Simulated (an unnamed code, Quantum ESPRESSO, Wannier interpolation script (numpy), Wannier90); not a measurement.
# Do two codes agree on the Hall response of 1 ML Co on Re(0001), fcc site, 1 substrate layers?, part 2 of 2

The same cell of 1 ML Co on Re(0001), fcc site, 1 substrate layers goes through two programs. Which numbers are robust?

unnamed code, and Quantum ESPRESSO with Wannier90; PBEsol, plane waves, spinors with spin–orbit coupling; Wannier interpolation.

So far. Step 4 (Berry-phase sums): On the meshes from coarse to fine the spin Hall component z:xy at 100 K reads -0.368, -0.312 and -0.309 (hbar/e) e²/h. The last step changes it by about 1 %. Step 5 (The state with spin–orbit coupling, Quantum ESPRESSO): The run ends ferromagnetic, in the typed pattern.

## Step 7: The interface to Wannier90

Level of this step: PBEsol plane-wave DFT on spinors with spin-orbit coupling, PseudoDojo norm-conserving fully relativistic potentials; Wannier functions (Quantum ESPRESSO).

Overlaps between neighbouring points give spreads and the position operator; the spin matrices serve the spin current.

File pw2wan.in:

```
&inputpp
  outdir = './tmp', prefix = 'w', seedname = 'w'
  write_mmn = .true., write_amn = .true., write_spn = .true., spn_formatted = .true.
/
```

Started as:

```
OMP_NUM_THREADS=1 mpirun -n 2 pw2wannier90.x -in pw2wan.in > pw2wannier90.out
```

Log:

```text
[excerpt: banner, timings and solver notes left out]
[banner, memory and clock lines left out]
     Reading nscf_save data
     ./tmp/w.save/
     IMPORTANT: XC functional enforced from input :
     Exchange-correlation= PBESOL
                           (   1   4  10   8   0   0   0)
     Any further DFT definition will be discarded
     Please, verify this is what you really want
     Reading collected, re-writing distributed wavefunctions
      Spin CASE ( non-collinear )
  Wannier mode is: standalone
  -----------------
  *** Reading nnkp
  -----------------
[...]
0.000000    0.000000    2.535516  1  1  1    1.000000
[... cut ...]
  *** Compute  A projections
  Number of local k points =       36
  AMN calculated
  ---------------
  *** Compute  M
  ---------------
  Number of local k points =       36
  MMN calculated
  ------------------
  *** Compute  Spin
  ------------------
  Number of local k points =       36
  SPIN calculated
  *** Orbital terms are not computed
  *** SHC terms are not computed
  ----------------
  *** Write bands
  ----------------
  *** Plot info is not printed
  *** Parity info is not printed
  ------------
  *** Stop pp
  ------------
     Internal routines:
     Internal routines:
```

## Step 8: Wannier90

The subspace is chosen for smoothness across the zone with the frozen states kept; with no localisation steps the functions are the projections of the trial orbitals on that subspace.

File w.win:

```
num_wann = 36
num_bands = 160
exclude_bands = 1-16
dis_win_max = 41.0
dis_froz_max = 4.63
dis_num_iter = 40
dis_conv_tol = 1e-7
dis_mix_ratio = 0.8
num_iter = 0
conv_tol = 1e-6
conv_window = 4
num_print_cycles = 50
guiding_centres = true
spinors = true
spn_formatted = true
write_u_matrices = true
begin projections
f=0.000000,0.000000,0.434987:s;p;d
f=0.666667,0.333333,0.565013:s;p;d
end projections
begin unit_cell_cart
ang
 2.76080000 0.00000000 0.00000000
 -1.38040000 2.39092300 0.00000000
 0.00000000 0.00000000 16.09244600
end unit_cell_cart
begin atoms_frac
Re 0.00000000 0.00000000 0.43498700
Co 0.66666700 0.33333300 0.56501300
end atoms_frac
mp_grid = 6 6 1
begin kpoints
 0.0000000000 0.0000000000 0.0000000000
 0.0000000000 0.1666666667 0.0000000000
 0.0000000000 0.3333333333 0.0000000000
 ... (the rest of the uniform mesh)
end kpoints
```

Started as:

```
OMP_NUM_THREADS=1 mpirun -n 2 wannier90.x w > wannier90.out
```

Log:

```text
[excerpt: banners, tables of k-points and intermediate centres left out]
                                    SYSTEM
                                    ------
                              Lattice Vectors (Ang)
                    a_1     2.760800   0.000000   0.000000
                    a_2    -1.380400   2.390923   0.000000
                    a_3     0.000000   0.000000  16.092446
                   Unit Cell Volume:     106.22399  (Ang^3)
                        Reciprocal-Space Vectors (Ang^-1)
                    b_1     2.275857   1.313966  -0.000000
[...]
 All done: wannier90 exiting
```

Wannier90's subspace iteration was stopped at its cap, which is common practice; the check of the interpolation is the first test of the model.

This step gave:

```yaml
gauge_invariant_spread: 28.73 Å²
diagonal_spread: 0.04647 Å²
off_diagonal_spread: 21.34 Å²
total_spread: 50.12 Å²
```

Interpolated by postw90 (geninterp) along a path through the zone, the model misses the run's bands near the Fermi energy by 6.7 meV r.m.s. (60 meV at most).

## Step 9: Berry-phase sums

The same sums are made on Wannier90's model.

A script takes Wannier90's subspace and gauge as they are, with no iterations of its own, and reads the exact spin matrices. Pairs of states closer than 0.02 eV are damped in the spin and orbital sums (the key broadening serves the optics alone). Meshes are rounded to multiples of the Wannier mesh, and the results are averaged over the point group, which imposes its zeros and equalities. The key l_leaves_out drops the listed p shells from the orbital operator. The cell holds 16.1 Å along the normal, vacuum included. Logs give S/cm of that cell; tables and results give the sheet's conductance, and components with a current or field along the normal have no meaning. The axis is that of the majority spin, which the programs print as a positive magnetization.

File berry.in:

```
seed = w
model = wannier90
reduce_mesh = true
fermi_energy = 1.62951
temperature = 100
threads = 2
electrons = 16
moments = 0.000 0.000 -0.132  -0.000 0.000 1.523
meshes = 66 66 1  144 144 1  216 216 1
outer_window = -6.39 41.0
frozen_window = -6.39 4.63
l_leaves_out = 2 5  # p shells of the metals
broadening = 0.05
plane = -0.5 -0.5 -0.0  1 0 0  0 1 0
plane_points = 61
node_window = 0.2
node_mesh = 14
```

Started as:

```
python berry.py berry.in
```

Log:

```text
Wannier interpolation of Berry-phase quantities

 bands 160, functions 36, k-points 36 (6 6 1), neighbours 8
 states in the outer window: 128 to 158; frozen: 20 to 26
 subspace: Omega_I = 28.7292 A^2 [...]; least singular value of the projections 6.88e-02; [...]; share on the trial orbitals 0.9741
 total spread 50.1161 A^2
   n      centre (A)                     spread (A^2)
   1    0.0000    0.0000    7.0599     2.2881
   2    0.0000    0.0000    7.0605     2.2786
   3    0.0000    0.0000    6.6666     2.3875
   4    0.0000    0.0000    6.6584     2.3859
   5    0.0000   -0.0012    6.9090     2.4507
   6    0.0000    0.0001    6.9076     2.4424
[...]
sums are averaged over 6 operations of the point group (3 with time reversal)
 Fermi level of the model for 16 electrons at 100 K: 1.5843 eV (-45 meV from the typed one)
 model ready after 5 s

 anomalous Hall conductivity at the Fermi level (S/cm)
   mesh            T = 0: yz          zx          xy    |  T: yz          zx          xy       seconds   points summed
   66   66    1          0.0         0.0       -26.8  |         0.0         0.0       -27.1       5.2      4356
  144  144    1          0.0         0.0       -22.3  |         0.0         0.0       -24.3       4.6      3924
  216  216    1          0.0         0.0       -19.2  |         0.0         0.0       -22.8       9.6      8460
 mesh 66 66 1: spin Hall z:xy x:yz y:zx     -93.3       2.5     -18.7; orbital    1417.4    -194.1     541.2; Nernst   0.000   0.000  -0.198
 mesh 144 144 1: spin Hall z:xy x:yz y:zx     -95.9       2.6     -18.2; orbital    1417.9    -194.1     541.5; Nernst   0.000   0.000  -0.134
 mesh 216 216 1: spin Hall z:xy x:yz y:zx     -96.3       2.6     -18.2; orbital    1417.8    -194.2     541.3; Nernst   0.000   0.000  -0.124
 largest part removed by the averaging on the shifted mesh 66 66 1 (noise of model and mesh): ahc 1, shc 3, ohc 28

 at the Fermi level, T = 100 K: states below 16.000, density of states 2.330 /eV a cell
 anomalous Nernst conductivity yz zx xy (A/(m K)):     0.000     0.000    -0.124
 plasma energies xx yy zz (eV):    3.301    3.301    0.000
 spin moment of the model (muB):    0.000    0.000    1.289
 orbital moment about the atoms (muB):   0.0000   0.0000   0.1246
 spin Hall conductivity ((hbar/e) S/cm); rows current, columns field
   x        41.3        0.0        0.0
             0.0      -41.3        2.6
             0.0       18.2        0.0
   y         0.0      -41.3       -2.6
           -41.3        0.0        0.0
           -18.2        0.0        0.0
   z         0.0      -96.3        0.0
            96.3        0.0        0.0
             0.0        0.0        0.0
 orbital (atom-centred) Hall conductivity ((hbar/e) S/cm); rows current, columns field
   x        40.1        0.0        0.0
             0.0      -40.1     -194.2
             0.0     -541.3        0.0
   y         0.0      -40.1      194.2
           -40.1        0.0        0.0
           541.3        0.0        0.0
   z         0.0     1417.8        0.0
         -1417.8        0.0        0.0
             0.0        0.0        0.0
 Berry curvature dipole D_ab:   0.0000   0.0034   0.0000  -0.0034   0.0000   0.0000   0.0000   0.0000   0.0000

[...]
curvature map on 61 x 61 points: largest |Omega| x y z (A^2)       10.5       10.3      191.8

 touching points of neighbouring bands within 0.2 eV: 0 found (0 s; the search isn't exhaustive)
    k (fractional)              lower band  E-EF (eV)  Chern number

 done after 28 s
```

The job ended after 28 s (2 threads; peak memory 0.59 GiB; 50 s of CPU time).

Counting electrons on the dense mesh moves the Fermi energy by -45 meV from the typed one; the mesh and smearing of the self-consistent run and the miss of the model all enter. All sums of the script use the moved value.

The model follows the run's bands within 1.5 eV of the Fermi energy to 6.7 meV r.m.s. and 60 meV at worst, inside the 50 and 400 meV that were set as limits.

On the meshes from coarse to fine the Hall conductance at 100 K reads -0.113, -0.101 and -0.095 e²/h. The value is small, and the last step changes it by about 0.006.

On the meshes from coarse to fine the spin Hall component z:xy at 100 K reads -0.388, -0.398 and -0.400 (hbar/e) e²/h. The last step changes it by under 1 %, so at the Fermi energy the sum has settled for this model.

## Step 10: Side by side

Potentials: norm-conserving in the unnamed code, norm-conserving in Quantum ESPRESSO (the same PseudoDojo files). Cutoffs 1040 and 1115.7 eV, self-consistent meshes 9×9×1 and 6×6×1, smearing 0.05 and 0.136 eV.

| quantity | unnamed code | Quantum ESPRESSO |
| --- | --- | --- |
| Hall conductivity, xy (e²/h) | 0.004 | -0.095 |
| spin Hall conductivity ((hbar/e) e²/h) | -0.309 | -0.4 |
| miss along the path near the Fermi energy, r.m.s. (eV) | 0.01735 | 0.0067 |

The runs together. Table of anomalous Hall conductivity by shift of the Fermi energy, zero at the neutral filling:

| shift of the Fermi energy (eV) | unnamed code (e²/h) | Quantum ESPRESSO (e²/h) |
| --- | --- | --- |
| -1.50 | 2.49 | 2.02 |
| -1.35 | 0.518 | 0.339 |
| -1.20 | -1.05 | -1.21 |
| -1.05 | -2.29 | -1.96 |
| -0.95 | -4.10 | -4.89 |
| -0.80 | -2.15 | -0.195 |
| -0.65 | 2.17 | 1.51 |
| -0.50 | -0.027 | -0.69 |
| -0.35 | -0.218 | -0.282 |
| -0.20 | 0.452 | 0.602 |
| -0.05 | -0.194 | -0.149 |
| 0.00 | 0.004 | -0.095 |
| 0.05 | 0.006 | -0.113 |
| 0.20 | 0.27 | -0.435 |
| 0.35 | 2.10 | 2.15 |
| 0.50 | 0.562 | 0.361 |
| 0.65 | 1.65 | 1.33 |
| 0.80 | -0.432 | -0.719 |
| 0.95 | -0.976 | -0.834 |
| 1.05 | -0.605 | -0.525 |
| 1.20 | 0.414 | 0.295 |
| 1.35 | -0.645 | -1.26 |
| 1.50 | 0.911 | -0.278 |

## Step 11: Results

| Item | Value |
| --- | --- |
| Hall conductivity, xy, the unnamed code | 0.004 e²/h |
| Hall conductivity, xy, Quantum ESPRESSO | -0.095 e²/h |
| spin Hall conductivity, the unnamed code | -0.309 (hbar/e) e²/h |
| spin Hall conductivity, Quantum ESPRESSO | -0.4 (hbar/e) e²/h |

What this shows: The Hall conductivities, 0.004 and -0.095, differ by 104 % of the larger, more than the last mesh step of either sum. The cause can lie in the models or in the self-consistent states themselves; these runs don't tell which. The spin Hall conductivities, -0.309 and -0.4, differ by 23 % of the larger, more than the last mesh step of either sum. The cause can lie in the models or in the self-consistent states themselves; these runs don't tell which. In doubt for the unnamed code: the Hall value (on a common mesh another Wannier model of this state gives 0.108 against 0.00839 for one component) and the spin Hall value (on a common mesh another Wannier model of this state gives -0.516 against -0.312 for one component). A shift of the Fermi energy by ±0.1 eV moves the largest component of the unnamed-code model between -0.194 and 0.006 e²/h, so doping, disorder or another functional can change it much. In doubt for Quantum ESPRESSO: the Hall value (on a common mesh the model from a second program gives 0.00429 against -0.0947 for one component). Over the scan the two curves (xy) lie furthest apart at a shift of -0.75 eV (-0.887 against 1.22), which is 30 % of the larger curve's peak. Both models are summed by one script on like meshes, so this tests the states and the Wannier functions, not the sum. The spin operators differ too: projected for the unnamed code, exact for Quantum ESPRESSO. The self-consistent runs give net moments of 1.33 and 1.30 μB a cell. In the results only the spin Hall component with the spin along the moments is given; where spin–orbit splittings are small, it also hangs on the damping of close pairs (0.02 eV here). Only the intrinsic part is computed; wherever there are carriers, scattering adds side-jump and skew parts of either sign. The typed magnetic state was kept; it was not shown to be the lowest, and a real sample may order otherwise. The atoms were not relaxed.

[Logs and program files are shortened in this print: banners, set-up blocks, solver, clock and traceback lines can be left out without a mark of their own.]

[Logs are printed without paths, hosts, clocks, repeated set-up lines and the standing remarks that a program may print on its own settings, such as how far it seeks lower states.]

[Hosts, paths, dates, database ids (printed as entryN), source tags and the programs' standing remarks are cut or masked in the printed files.]

[Where a cell is said to come from a database of computed structures, the database is the Materials Project.]

[Lattice constants of own cells that a recipe calls measured were typed without a cited source.]

[This study's Quantum ESPRESSO runs used version 7.5.]
